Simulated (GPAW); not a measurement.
## CdBr2 (1T monolayer): G0W0 with GPAW, start to end

How does a plane-wave GW calculation on CdBr2 (1T monolayer) run from the first input to the gap?

Main program and level: GPAW 26.7.0; LDA and many-body steps on it, plane waves.

## (1) Set-up

The cell holds 3 atoms: 1 Cd and 2 Br. Its edges and angles: a = 3.838 Å, b = 3.838 Å, c = 14.100 Å, α = 90.0°, β = 90.0°, γ = 120.0°. Vacuum lies along c.

Coordinates:

```
Cd Br
1.0
     3.83755    0.00000    0.00000
    -1.91877    3.32341    0.00000
     0.00000    0.00000   14.10000
Cd Br
1 2
Direct
  0.00000 0.00000 0.50000
  0.33333 0.66667 0.61059
  0.66667 0.33333 0.38941
```

The start is a generated structure, not a measured one.

## (2) Relaxation

This step: GPAW 26.7.0; DFT, LDA, plane waves, PAW.

Gaps follow bond lengths, so the structure is brought to rest first.

File run.py:

```python
import json
import numpy as np
from gpaw.mpi import world
from ase import Atoms
from ase.constraints import FixSymmetry
from ase.filters import FrechetCellFilter
from ase.optimize import BFGS
from gpaw import GPAW, PW, FermiDirac

atoms = Atoms(['Cd', 'Br', 'Br'],
    cell=[[3.8375485800, 0.0000000000, 0.0000000000],
      [-1.9187742900, 3.3234145585, 0.0000000000],
      [0.0000000000, 0.0000000000, 14.1000000000]],
    scaled_positions=[[0.0000000000, 0.0000000000, 0.5000000000],
      [0.3333333333, 0.6666666667, 0.6105916257],
      [0.6666666667, 0.3333333333, 0.3894083743]],
    pbc=(True, True, False))
atoms.set_constraint(FixSymmetry(atoms))
atoms.calc = GPAW(mode=PW(550),
    xc='LDA',
    kpts={'size': (9, 9, 1), 'gamma': True},
    occupations=FermiDirac(0.02),
    convergence={'density': 1e-5},
    txt='relax.txt')
steps = []
opt = BFGS(FrechetCellFilter(atoms, mask=[1, 1, 0, 0, 0, 1]), logfile='bfgs.log')
opt.attach(lambda: steps.append([atoms.get_potential_energy(), atoms.cell[:], atoms.positions.copy(), atoms.get_forces()]))
converged = opt.run(fmax=0.03, steps=50)
res = {'converged': bool(converged), 'steps': steps, 'cell': atoms.cell[:], 'frac': atoms.get_scaled_positions()}

if world.rank == 0:
    with open('result.json', 'w') as f:
        json.dump(res, f, default=lambda x: x.tolist())
```

Run with:

```sh
> mpirun -n 4 gpaw python run.py
```

Numbers of over 12 decimals in the logs are rounded to 6 here.

Log:

```text
Step     Time          Energy          fmax
BFGS:    0        -8.344805        0.278164
BFGS:    1        -8.347426        0.240666
BFGS:    2        -8.354781        0.055834
BFGS:    3        -8.354981        0.062067
BFGS:    4        -8.355837        0.070711
BFGS:    5        -8.356654        0.057088
BFGS:    6        -8.357212        0.023902
```

It took 39 s on 4 MPI ranks of Arm Neoverse V1, shared host; peak memory 1 GiB; 2.6 min of CPU time.

Step by step:

| step | energy less that of the first step (eV) | largest force (eV/Å) |
| --- | --- | --- |
| 1 | 0.0000 | 0.1405 |
| 2 | -0.0026 | 0.1089 |
| 3 | -0.0100 | 0.0558 |
| 4 | -0.0102 | 0.0621 |
| 5 | -0.0110 | 0.0707 |
| 6 | -0.0118 | 0.0571 |
| 7 | -0.0124 | 0.0239 |

Final coordinates:

```xyz
3
Lattice="3.9001 0.0000 0.0000 -1.9500 3.3776 0.0000 0.0000 0.0000 14.1000" Properties=species:S:1:pos:R:3
Cd    0.0000    0.0000    7.0500
Br    0.0000    2.2517    8.6019
Br    1.9500    1.1259    5.4981
```

## (3) Ground state

The ground-state density comes first.

File run.py:

```python
import json
import numpy as np
from gpaw.mpi import world
from ase import Atoms
from gpaw import GPAW, PW, FermiDirac

atoms = Atoms(['Cd', 'Br', 'Br'],
    cell=[[3.9000648323, 0.0000000000, 0.0000000000],
      [-1.9500324162, 3.3775552212, 0.0000000000],
      [0.0000000000, 0.0000000000, 14.1000000000]],
    scaled_positions=[[0.0000000000, 0.0000000000, 0.5000000000],
      [0.3333333333, 0.6666666667, 0.6100606398],
      [0.6666666667, 0.3333333333, 0.3899393602]],
    pbc=(True, True, False))
calc = GPAW(mode=PW(450),
    xc='LDA',
    kpts={'size': (9, 9, 1), 'gamma': True},
    occupations=FermiDirac(0.001),
    nbands=-7,
    convergence={'density': 1e-6, 'bands': -3},
    maxiter=100,
    txt='gs.txt')
atoms.calc = calc
res = {'energy': atoms.get_potential_energy()}
kpts = calc.get_ibz_k_points()
res['kpts'] = kpts
res['eigenvalues'] = [calc.get_eigenvalues(kpt=k) for k in range(len(kpts))]
res['n_electrons'] = calc.get_number_of_electrons()
calc.write('gs.gpw')

if world.rank == 0:
    with open('result.json', 'w') as f:
        json.dump(res, f, default=lambda x: x.tolist())
```

Run with:

```sh
> mpirun -n 4 gpaw python run.py
```

Log:

```text
__  _  _
 | _ |_)|_||  |
 |__||  | ||/\| - 26.7.0

Input parameters:
  mode=PW(ecut=450.000000),
  convergence={'density': 1e-06, 'bands': -3},
  kpts=MonkhorstPack(size=(9, 9, 1), gamma=True),
  maxiter=100,
  nbands=-7,
  occupations=Occupations(name='fermi-dirac', width=0.001, fixmagmom=False),
  xc=XC(name='LDA')
  [... matrices ...]
Diagonalizing LCAO Hamiltonian
Converting LCAO to pw mode

         Br

       Cd
             Br

Atoms  # Å, Bohr magnetons
|   | symbol |         x |        y |        z |    initial magnetic moments |
| 0 |     Cd |  0.000000 | 0.000000 | 7.050000 | ( 0.0000,  0.0000,  0.0000) |
| 1 |     Br | -0.000000 | 2.251703 | 8.601855 | ( 0.0000,  0.0000,  0.0000) |
| 2 |     Br |  1.950032 | 1.125852 | 5.498145 | ( 0.0000,  0.0000,  0.0000) |

Unit cell  # Å
| periodic |         x |        y |         z |   lengths |     angles |
|      yes |  3.900065 | 0.000000 |  0.000000 |  3.900065 |  90.000000 |
|      yes | -1.950032 | 3.377555 |  0.000000 |  3.900065 |  90.000000 |
|       no |  0.000000 | 0.000000 | 14.100000 | 14.100000 | 120.000000 |

Number of symmetries: 12
Symmetry operations  # r_c * U_cc + t_c -> r_c
|    | kind |            matrix            |
|  0 |  σ   |  1, 1, 0,  0,-1, 0,  0, 0, 1 |
|  1 |  S6  |  1, 1, 0, -1, 0, 0,  0, 0,-1 |
|  2 |  E   |  1, 0, 0,  0, 1, 0,  0, 0, 1 |
|  3 |  C2  |  1, 0, 0, -1,-1, 0,  0, 0,-1 |
|  4 |  C2  |  0, 1, 0,  1, 0, 0,  0, 0,-1 |
|  5 |  C3  |  0, 1, 0, -1,-1, 0,  0, 0, 1 |
|  6 |  S6  |  0,-1, 0,  1, 1, 0,  0, 0,-1 |
|  7 |  σ   |  0,-1, 0, -1, 0, 0,  0, 0, 1 |
|  8 |  σ   | -1, 0, 0,  1, 1, 0,  0, 0, 1 |
|  9 |  i   | -1, 0, 0,  0,-1, 0,  0, 0,-1 |
| 10 |  C3  | -1,-1, 0,  1, 0, 0,  0, 0, 1 |
| 11 |  C2  | -1,-1, 0,  0, 1, 0,  0, 0,-1 |

BZ-sampling:
  Number of BZ points: 81
  Number of IBZ points: 12

  Monkhorst-Pack size: [9, 9, 1]
  Monkhorst-Pack shift: [0, 0, 0]

K-points  # in reciprocal-cell coordinates
|     |                                coordinates |     weight |
|   0 | (  0.00000000,   0.00000000,   0.00000000) | 0.01234568 |
|   1 | (  0.11111111,   0.00000000,   0.00000000) | 0.07407407 |
|   2 | (  0.22222222,  -0.11111111,   0.00000000) | 0.07407407 |
|   3 | (  0.22222222,   0.00000000,   0.00000000) | 0.07407407 |
|   4 | (  0.33333333,  -0.11111111,   0.00000000) | 0.14814815 |
|   5 | (  0.33333333,   0.00000000,   0.00000000) | 0.07407407 |
|   6 | (  0.33333333,   0.33333333,   0.00000000) | 0.02469136 |
|   7 | (  0.44444444,  -0.22222222,   0.00000000) | 0.07407407 |
|   8 | (  0.44444444,  -0.11111111,   0.00000000) | 0.14814815 |
|   9 | (  0.44444444,   0.00000000,   0.00000000) | 0.07407407 |
| ... |                                            |            |
|  11 | (  0.44444444,   0.44444444,   0.00000000) | 0.07407407 |

Plane wave coefficients: 4057
Cutoff: 450.000000 eV

Spin-components: 1 (collinear spins)
Bands:           20
Projectors:      16
Spin-degeneracy: 2
Datatype:        complex128

  Storage: CPU
  Wave functions: 15_578_880 bytes (3_894_720 per core)
  Projectors: 17_915_712 bytes (4_478_928 per core)
  [... matrices ...]
Parallelization:
  kpt:    4
  domain: 1
  band:   1

Density:
  Valence electrons: 26.0
  Components: 1
  Grid points: [20 20 70]
  Charge: 0.0  # |e|

Potential:
  Grid points: [20 20 70]

species:
  Cd:
    name:    Cadmium
    Z:       48.0
    valence: 12
    core:    36
    charge:  0.0  # [|e|]
    compensation charges:
      type: gauss
      rc: 0.38  # [Å]
      lmax: 2
    cutoffs:
      filter: 2.12  # [Å]
      core: 2.62  # [Å]
    projectors
    | kind |    occ | energy [eV] | rcut [Å] |
    |   5s |  2.000 |      -5.950 |    1.191 |
    |   5p |  0.000 |      -1.328 |    1.228 |
    |   4d | 10.000 |     -11.904 |    1.164 |
    |    s |        |      21.261 |    1.191 |
    |    p |        |      25.883 |    1.228 |
    |    d |        |      15.307 |    1.164 |

    Using partial waves for Cd as LCAO basis

  Br:
    name:    Bromine
    Z:       35.0
    valence: 7
    core:    28
    charge:  0.0  # [|e|]
    compensation charges:
      type: gauss
      rc: 0.35  # [Å]
      lmax: 2
    cutoffs:
      filter: 1.98  # [Å]
      core: 2.38  # [Å]
    projectors
    | kind |    occ | energy [eV] | rcut [Å] |
    |   4s |  2.000 |     -20.306 |    1.111 |
    |   4p |  5.000 |      -8.003 |    1.111 |
    |    s |        |       6.906 |    1.111 |
    |    p |        |      19.208 |    1.111 |
    |    d |        |       0.000 |    1.111 |

    Using partial waves for Br as LCAO basis

Reference energy: -293661.055429  # eV

eigensolver:
  PPCG
  Converge bands: -3
  niter=2

density mixing:
  MSR1-Mixer
  Pratt-step length: 0.05
  Maximum mixing coefficient: 0.75
  Old densities: 10
  SVD Regularization: 0.005
  Good broyden scale: 1.0
  Trust region scale: 1.0
  Backstep threshold: 4.0
  History deletion threshold: 6.0
  Fourier metric: weight=20.0, sigma=0.015

occupation numbers:
  Fermi-Dirac:
    width: 0.0010  # eV

poisson solver:
  ecut: 3600.000000  # eV

xc functional:
  name: None

Initialization done in: 0.881 s

convergence criteria:
- Maximum integral of absolute [dens]ity change: 1e-06 electrons / valence electron
- Maximum [total energy] change in last 3 cyles: 0.0005 eV / valence electron
- Maximum integral of absolute [eigenst]ate change: 4e-08 eV^2 / valence electron
maximum number of iterations: 100

SCF iterations
|iter     |     time |      energy | eigst |  dens |
|iter:   1|  |   -8.728493 | +0.60 |       |
|iter:   2|  |   -8.636847 | -0.19 | -1.30 |
|iter:   3|  |   -8.326508 | -0.91 | -1.35 |
|iter:   4|  |   -8.318304 | -2.15 | -1.84 |
|iter:   5|  |   -8.317331c| -3.12 | -2.39 |
|iter:   6|  |   -8.317314c| -4.18 | -2.96 |
|iter:   7|  |   -8.317314c| -5.06 | -3.75 |
|iter:   8|  |   -8.317314c| -5.61 | -4.40 |
|iter:   9|  |   -8.317314c| -6.24 | -4.96 |
|iter:  10|  |   -8.317314c| -7.01 | -5.90 |
|iter:  11|  |   -8.317314c| -7.64c| -6.49c|

Converged in 11 steps
SCF loop duration: 4.160 s (0.378 s/step)
Energy contributions relative to reference atoms: (reference = -293661.055429)
  [... matrices ...]
Energy contributions:
  Kinetic:          24.037935
  Coulomb:         -21.430258
  Zero:             -0.013427
  External:          0.000000
  Xc:              -10.911565
  Entropy:          -0.000000
  Spinorbit:         0.000000
  ----------------------------
  Free energy:      -8.317314
  Extrapolated:     -8.317314

dipole moment: (-6.413773, -11.108980, -0.000055)  # |e|*Ang

Fermi level: -1.273
Eigenvalues  # (at kpt = [0.000, 0.000, 0.000])
| band index |      eig [eV] | occ [0-2] |
|          0 |       -17.222 |     2.000 |
|        ... |               |           |
|          5 |        -9.864 |     2.000 |
|          6 |        -9.864 |     2.000 |
|          7 |        -6.575 |     2.000 |
|          8 |        -4.185 |     2.000 |
|          9 |        -3.734 |     2.000 |
|         10 |        -3.734 |     2.000 |
|         11 |        -3.209 |     2.000 |
|         12 |        -3.209 |     2.000 |
|         13 |         0.047 |     0.000 |
|         14 |         1.891 |     0.000 |
|         15 |         3.671 |     0.000 |
|         16 |         3.969 |     0.000 |
|         17 |         4.879 |     0.000 |
|         18 |         4.879 |     0.000 |
|         19 |         5.881 |     0.000 |

Gap: 3.257 eV
Transition (v -> c):
  (s=0, k=0, n=12, [0.00, 0.00, 0.00]) -> (s=0, k=0, n=13, [0.00, 0.00, 0.00])
No difference between direct/indirect transitions
vacuum-level: 4.038  # V
# Writing to gs.gpw (mode='')
  [... matrices ...]
```

Run time: 7 s. Hardware: 4 MPI ranks; peak memory 0.72 GiB.

Numbers from this step:

```yaml
total_energy: -8.317 eV
gap: 3.257 eV
k_of_the_valence_top: 0, 0, 0
k_of_the_conduction_bottom: 0, 0, 0
least_direct_gap: 3.257 eV
```

The gap is direct, at Γ.

## (4) Empty states on the mesh, 6×6×1 mesh, 311 bands

The sums over transitions need many empty states on a uniform mesh; this step solves for them.

File run.py:

```python
import json
import numpy as np
from gpaw.mpi import world
from gpaw import GPAW

calc = GPAW('gs.gpw').fixed_density(kpts={'size': (6, 6, 1), 'gamma': True},
    parallel={'domain': 1, 'band': 1},
    txt='nscf.txt')
calc.diagonalize_full_hamiltonian(nbands=311)
calc.write('full.gpw', mode='all')
res = {}
kpts = calc.get_ibz_k_points()
res['kpts'] = kpts
res['eigenvalues'] = [calc.get_eigenvalues(kpt=k) for k in range(len(kpts))]
res['n_electrons'] = calc.get_number_of_electrons()

if world.rank == 0:
    with open('result.json', 'w') as f:
        json.dump(res, f, default=lambda x: x.tolist())
```

Run with:

```sh
> mpirun -n 4 gpaw python run.py
```

Log:

```text
Diagonalizing LCAO Hamiltonian
Converting LCAO to pw mode
convergence criteria:
- Maximum integral of absolute [eigenst]ate change: 4e-08 eV^2 / valence electron
maximum number of iterations: 100

SCF iterations
|iter     |     time |      energy | eigst |  dens |
|iter:   1|  |             | +0.52 |       |
|iter:   2|  |             | -0.48 |       |
|iter:   3|  |             | -0.77 |       |
[...]
|iter:  12|  |             | -6.87 |       |
|iter:  13|  |             | -7.28 |       |
|iter:  14|  |             | -7.58c|       |
SCF steps: 14
  __  _  _
 | _ |_)|_||  |
 |__||  | ||/\| - 26.7.0

Input parameters:
  mode=PW(ecut=450.000000),
  convergence={'density': 1e-06, 'bands': -3},
  gpts=array([20, 20, 70]),
  kpts=MonkhorstPack(size=(6, 6, 1), gamma=True),
  maxiter=100,
  nbands=20,
  occupations=Occupations(name='fermi-dirac', width=0.001, fixmagmom=False),
  parallel={'domain': 1, 'band': 1},
  xc=XC(name='LDA')
Matrix size: 4057x4057
# Writing to full.gpw (mode='all')
  [... matrices ...]

timing:  # [seconds]
  Total: 109.981  # ━━━━━━━━━━━━━━━━━━━━━━━━━━━━━━━━━━━━━━━━━━━━━━━━━━━━━━━━━
```

The job ended after 1.9 min (4 MPI ranks; peak memory 5.3 GiB; 7.7 min of CPU time).

Numbers from this step:

```
gap                                                           : 3.257 eV
k of the valence top                                          : 0, 0, 0
k of the conduction bottom                                    : 0, 0, 0
least direct gap                                              : 3.257 eV
k points computed                                             : 7
lowest point of the top converged band, above the valence top : 79.5085 eV
```

On this mesh the gap is 3.257 eV.

## (5) Screening and self-energy, 6×6×1 mesh, 140 bands, screening to 48 eV

G0W0 replaces the xc potential by the self-energy, built once from these orbitals. Only a window of levels is corrected, while the sums run over the empty bands that the input names.

This step: G0W0 on LDA, plane waves, PAW.

File run.py:

```python
import json
import numpy as np
from gpaw.mpi import world
from gpaw.response.g0w0 import G0W0

gw = G0W0('full.gpw',
    filename='gw',
    kpts=[0],
    bands=(11, 15),
    ecut=48,
    nbands=140,
    truncation='2D',
    integrate_gamma='sphere',
    q0_correction=True,
    frequencies={'type': 'nonlinear', 'domega0': 0.15, 'omega2': 15.0},
    eta=0.1,
    nblocksmax=True)
gw.calculate()
res = {mode: {k: v for k, v in r.items() if k != 'sigma_eskwn'}
       for mode, r in gw.all_results.items()}

if world.rank == 0:
    with open('result.json', 'w') as f:
        json.dump(res, f, default=lambda x: x.tolist())
```

Run with:

```sh
> mpirun -n 4 gpaw python run.py
```

Log:

```text
Using integrator: PointIntegrator
NonLinearFrequencyDescriptor(from 0.000 to 62.662 eV, 154 points)
Nonperiodic BCs:  [False False  True]
Using integrator: PointIntegrator
NonLinearFrequencyDescriptor(from 0.000 to 62.662 eV, 154 points)
Nonperiodic BCs:  [False False  True]
Applying analytical 2D correction to W:
    Evaluating Gamma point contribution to W on a 23x23x1 grid
  ___  _ _ _
 |   || | | |
 | | || | | |
 |__ ||_____|
 |___|

BZ k-points: Symmetries present (total): 12

  [... matrices ...]
36 k-points: 6 x 6 x 1 Monkhorst-Pack grid + [1/12,1/12,0.000000]
7 k-points in the irreducible part of the Brillouin zone
       k-points in crystal coordinates                weights
   0:     0.00000000    0.00000000    0.00000000          1/36
   1:     0.16666667    0.00000000    0.00000000          6/36
   2:     0.33333333   -0.16666667    0.00000000          6/36
   3:     0.33333333    0.00000000    0.00000000          6/36
   4:     0.33333333    0.33333333    0.00000000          2/36
   5:     0.50000000    0.33333333    0.00000000         12/36
   6:     0.50000000    0.50000000    0.00000000          3/36

Distributing spins, k-points and bands (1 x 1 x 4) over 1 process
Number of blocks: 4

Quasi particle states:
k-points (IBZ indices): [0]
Band range: (11, 15)
  [... matrices ...]
Computational parameters:
Plane wave cut-off: 48 eV
Number of bands: 140
Coulomb cutoff: 2D
Broadening: 0.1 eV

fxc modes: GW
Kernel: RPA
Using full-frequency real axis integration
Summing all q:

Calculating screened Coulomb potential
2D Coulomb truncation
NonLinearFrequencyDescriptor(from 0.000 to 62.662 eV, 154 points)
Removing empty qpoint cache files...

Calculating chi0 body with:
    Ground state adapter containing:
    Number of spins: 1
    Number of kpoints: 36
    Number of irreducible kpoints: 7
    Number of completely occupied states: 13
    Number of partially occupied states: 13
    Occupied states memory: 5.55419921875 M / cpu

    Linear response parametrization:
    q_c: [1.3877787807814457e-17, 1.3877787807814457e-17, 0.0]
    Number of frequency points: 154
    Planewave cutoff: 48.0
    Number of bands: 140
    Number of planewaves: 135
    Broadening (eta): 0.1
    comm.size: 4
    kncomm.size: 1
    blockcomm.size: 4

    Memory estimate of potentially large arrays:
        chi0_wGG: 10.706520 M / cpu
Integrating chi0 body.

Symmetries of q_c:
    Direct symmetries (Uq -> q): 12
    Indirect symmetries (TUq -> q): 0
In total 12 allowed symmetries.

  [... matrices ...]
7 groups of equivalent kpoints. 80.555556% reduction.

Integral kind: spectral function
Integrating chi0 head and wings.

Symmetries of q_c:
    Direct symmetries (Uq -> q): 12
    Indirect symmetries (TUq -> q): 0
In total 12 allowed symmetries.

  [... matrices ...]
7 groups of equivalent kpoints. 80.555556% reduction.

Integral kind: spectral function wings

Calculating chi0 body with:
    Ground state adapter containing:
    Number of spins: 1
    Number of kpoints: 36
    Number of irreducible kpoints: 7
    Number of completely occupied states: 13
    Number of partially occupied states: 13
[... the further q-points ...]

Results:
f:      Occupation numbers
eps:     KS-eigenvalues [eV]
vxc:     KS vxc [eV]
exx:     Exact exchange [eV]
sigma:   Self-energies [eV]
dsigma:  Self-energy derivatives
Z:       Renormalization factors
qp:      QP-energies [eV]

k-point 0 (0): (0.000, 0.000, 0.000)                GW
band       f     eps     vxc     exx   sigma  dsigma       Z      qp
                                                                   GW
  11   1.000  -3.209 -18.585 -21.787   2.182  -0.272   0.786  -4.012
  12   1.000  -3.209 -18.585 -21.787   2.182  -0.272   0.786  -4.012
  13   0.000   0.047 -13.752  -9.433  -2.349  -0.216   0.823   1.668
  14   0.000   1.891 -10.787  -6.202  -2.819  -0.192   0.839   3.372
```

It took 42 s on 4 MPI ranks; peak memory 1.4 GiB.

This step gave:

```yaml
g0w0_gap_on_the_points_computed: 5.680 eV
least_direct_g0w0_gap_on_the_computed_points: 5.680 eV
z_at_the_valence_top: 0.7864
z_at_the_conduction_bottom: 0.8225
starting_gap_on_the_mesh: 3.257 eV
k_of_the_valence_top: 0, 0, 0
k_of_the_conduction_bottom: 0, 0, 0
```

The gap on the mesh goes from 3.26 eV to 5.68 eV, a correction of +2.42 eV.

Limits: finite bands, cutoff and mesh; no spin-orbit coupling. v1 is the top filled band, c1 the lowest empty one. Levels before and after the correction, in eV, zero at the valence-band top of each column:

```
           conduction bottom  valence top
Kohn-Sham               3.26         0.00
     G0W0               5.68         0.00
```

|  | level | energy (eV) |
| --- | --- | --- |
| Kohn-Sham | Γ v2-v1 | 0.000 |
| Kohn-Sham | Γ c1 | 3.257 |
| Kohn-Sham | Γ c2 | 5.100 |
| G0W0 | Γ v2-v1 | 0.000 |
| G0W0 | Γ c1 | 5.680 |
| G0W0 | Γ c2 | 7.384 |

## (6) Where the time went

Times are wall times on 4 MPI ranks of Arm Neoverse V1, shared host, good to a factor of about two.

```
                     step     time  share  memory (GiB)
               relaxation     39 s   19 %           1.0
             ground state      7 s    3 %          0.72
 empty states on the mesh  1.9 min   57 %           5.3
screening and self-energy     42 s   21 %           1.4
```

## (7) What came out

| Item | Value |
| --- | --- |
| LDA gap | 3.26 eV, direct |
| G0W0 gap on the mesh | 5.68 eV |
| GW settings | 6×6×1 mesh, 140 bands, screening to 48 eV, full frequency, Hilbert transform |
| known limits | not at the basis limit; no spin-orbit coupling |

G0W0 moves the gap on the mesh from 3.26 eV to 5.68 eV (+2.42 eV), with Z of 0.79 and 0.82 at the edges. Only 1 of the mesh's irreducible points was corrected, so a valley elsewhere could overtake. The dearest step here is «empty states on the mesh». Bands and cutoff are finite, so the gap is not at the basis limit. The miss can reach some tenths of an eV and take either sign; the mesh is an error of its own. These stock PAW sets were not made for GW; the filled d or f shell of Br lies in the frozen core, which bears on start and correction. In the G0W0 run levels were corrected at 1 k point alone, so a gap called «on the mesh» is the least over those, and an edge elsewhere would be missed. The many-body steps are scalar-relativistic: spin-orbit coupling is not in them.

[Paths, hosts, dates, memory and timing lines, banners, echoed tables and standing remarks are left out of the program output.]

[Logs are printed without paths, hosts, clocks, repeated set-up lines and the standing remarks that a program may print on its own settings, such as how far it seeks lower states.]

[Runs of the session that timed out or met a known fault of the program may be left out.]

[Hosts, paths, dates, database ids (printed as entryN), source tags and the programs' standing remarks are cut or masked in the printed files.]
